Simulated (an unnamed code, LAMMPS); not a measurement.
## Finding the fault: liquid Au at 1773 K (130 atoms)

Program: the unnamed code. The cell: 130 Au.

File input.yaml:

```yaml
crystal:
  lattice:
    - [13.5983, 0.0, 0.0]
    - [0.0, 13.5983, 0.0]
    - [0.0, 0.0, 13.5983]
  atoms:
    - { symbol: Au, position: [0.74999, 0.72096, 0.8325] }
    - { symbol: Au, position: [0.23571, 0.65234, 0.19848] }
    - { symbol: Au, position: [0.67368, 0.92882, 0.23862] }
    - { symbol: Au, position: [0.25361, 0.47394, 0.59674] }
    - { symbol: Au, position: [0.3651, 0.35349, 0.78493] }
    - { symbol: Au, position: [0.82923, 0.268, 0.19382] }
    - { symbol: Au, position: [0.98234, 0.65086, 0.52795] }
    - { symbol: Au, position: [0.46369, 0.76506, 0.5938] }
    - { symbol: Au, position: [0.9885, 0.17986, 0.82332] }
    - { symbol: Au, position: [0.5393, 0.50864, 0.5194] }
    - { symbol: Au, position: [0.71197, 0.31475, 0.00021] }
    - { symbol: Au, position: [0.83317, 0.73628, 0.38226] }
    - { symbol: Au, position: [0.7327, 0.18377, 0.57277] }
    - { symbol: Au, position: [0.91178, 0.0677, 0.47978] }
    - { symbol: Au, position: [0.91873, 0.4578, 0.63904] }
    - { symbol: Au, position: [0.26283, 0.22365, 0.08203] }
    - { symbol: Au, position: [0.93548, 0.53502, 0.88429] }
    - { symbol: Au, position: [0.71375, 0.92271, 0.8755] }
    [... 106 atom lines left out ...]
    - { symbol: Au, position: [0.36399, 0.07872, 0.37757] }
    - { symbol: Au, position: [0.204, 0.31342, 0.23065] }
    - { symbol: Au, position: [0.53091, 0.87165, 0.86307] }
    - { symbol: Au, position: [0.664, 0.12339, 0.9269] }
    - { symbol: Au, position: [0.85145, 0.56977, 0.72854] }
    - { symbol: Au, position: [0.42952, 0.33249, 0.52614] }
kpoints:
  mp_grid: { grid: [1, 1, 1] }
hamiltonian:
  xc: pbe
  hubbard: { sites: [{ species: Au, l: f, u_eff: 4.0 }] }
scf:
  occupations: { method: cold, width: 0.15 }
  max_iter: 60
output:
  forces: true
```

The run is started by

```bash
$ dft run input.yaml --threads 16 --pin off --max-ram 31232MiB --backend cpu --events-out ev --progress --plain --runs-dir out
```

Log:

```text
Error: inconsistent input (hamiltonian.hubbard.sites[].l, hamiltonian.hubbard.sites[].shell): hamiltonian.hubbard: the Au pseudopotential carries no l=3 pseudo-atomic shell — pick an l its table provides
```

Wall time 0.11 s (16 threads of AMD EPYC 7R43, shared host); peak memory 0.093 GiB.

Q: Name the fault and the fix.

A U on a shell that isn't there: hamiltonian.hubbard.sites = [{"species": "Au", "l": "f", "u_eff": 4.0}].

The fix is to take out hamiltonian.hubbard.sites.

The program refused it before any cycle.

[Logs are printed without paths, hosts, clocks, repeated set-up lines and the standing remarks that a program may print on its own settings, such as how far it seeks lower states.]

[Hosts, paths, dates, database ids (printed as entryN), source tags and the programs' standing remarks are cut or masked in the printed files.]
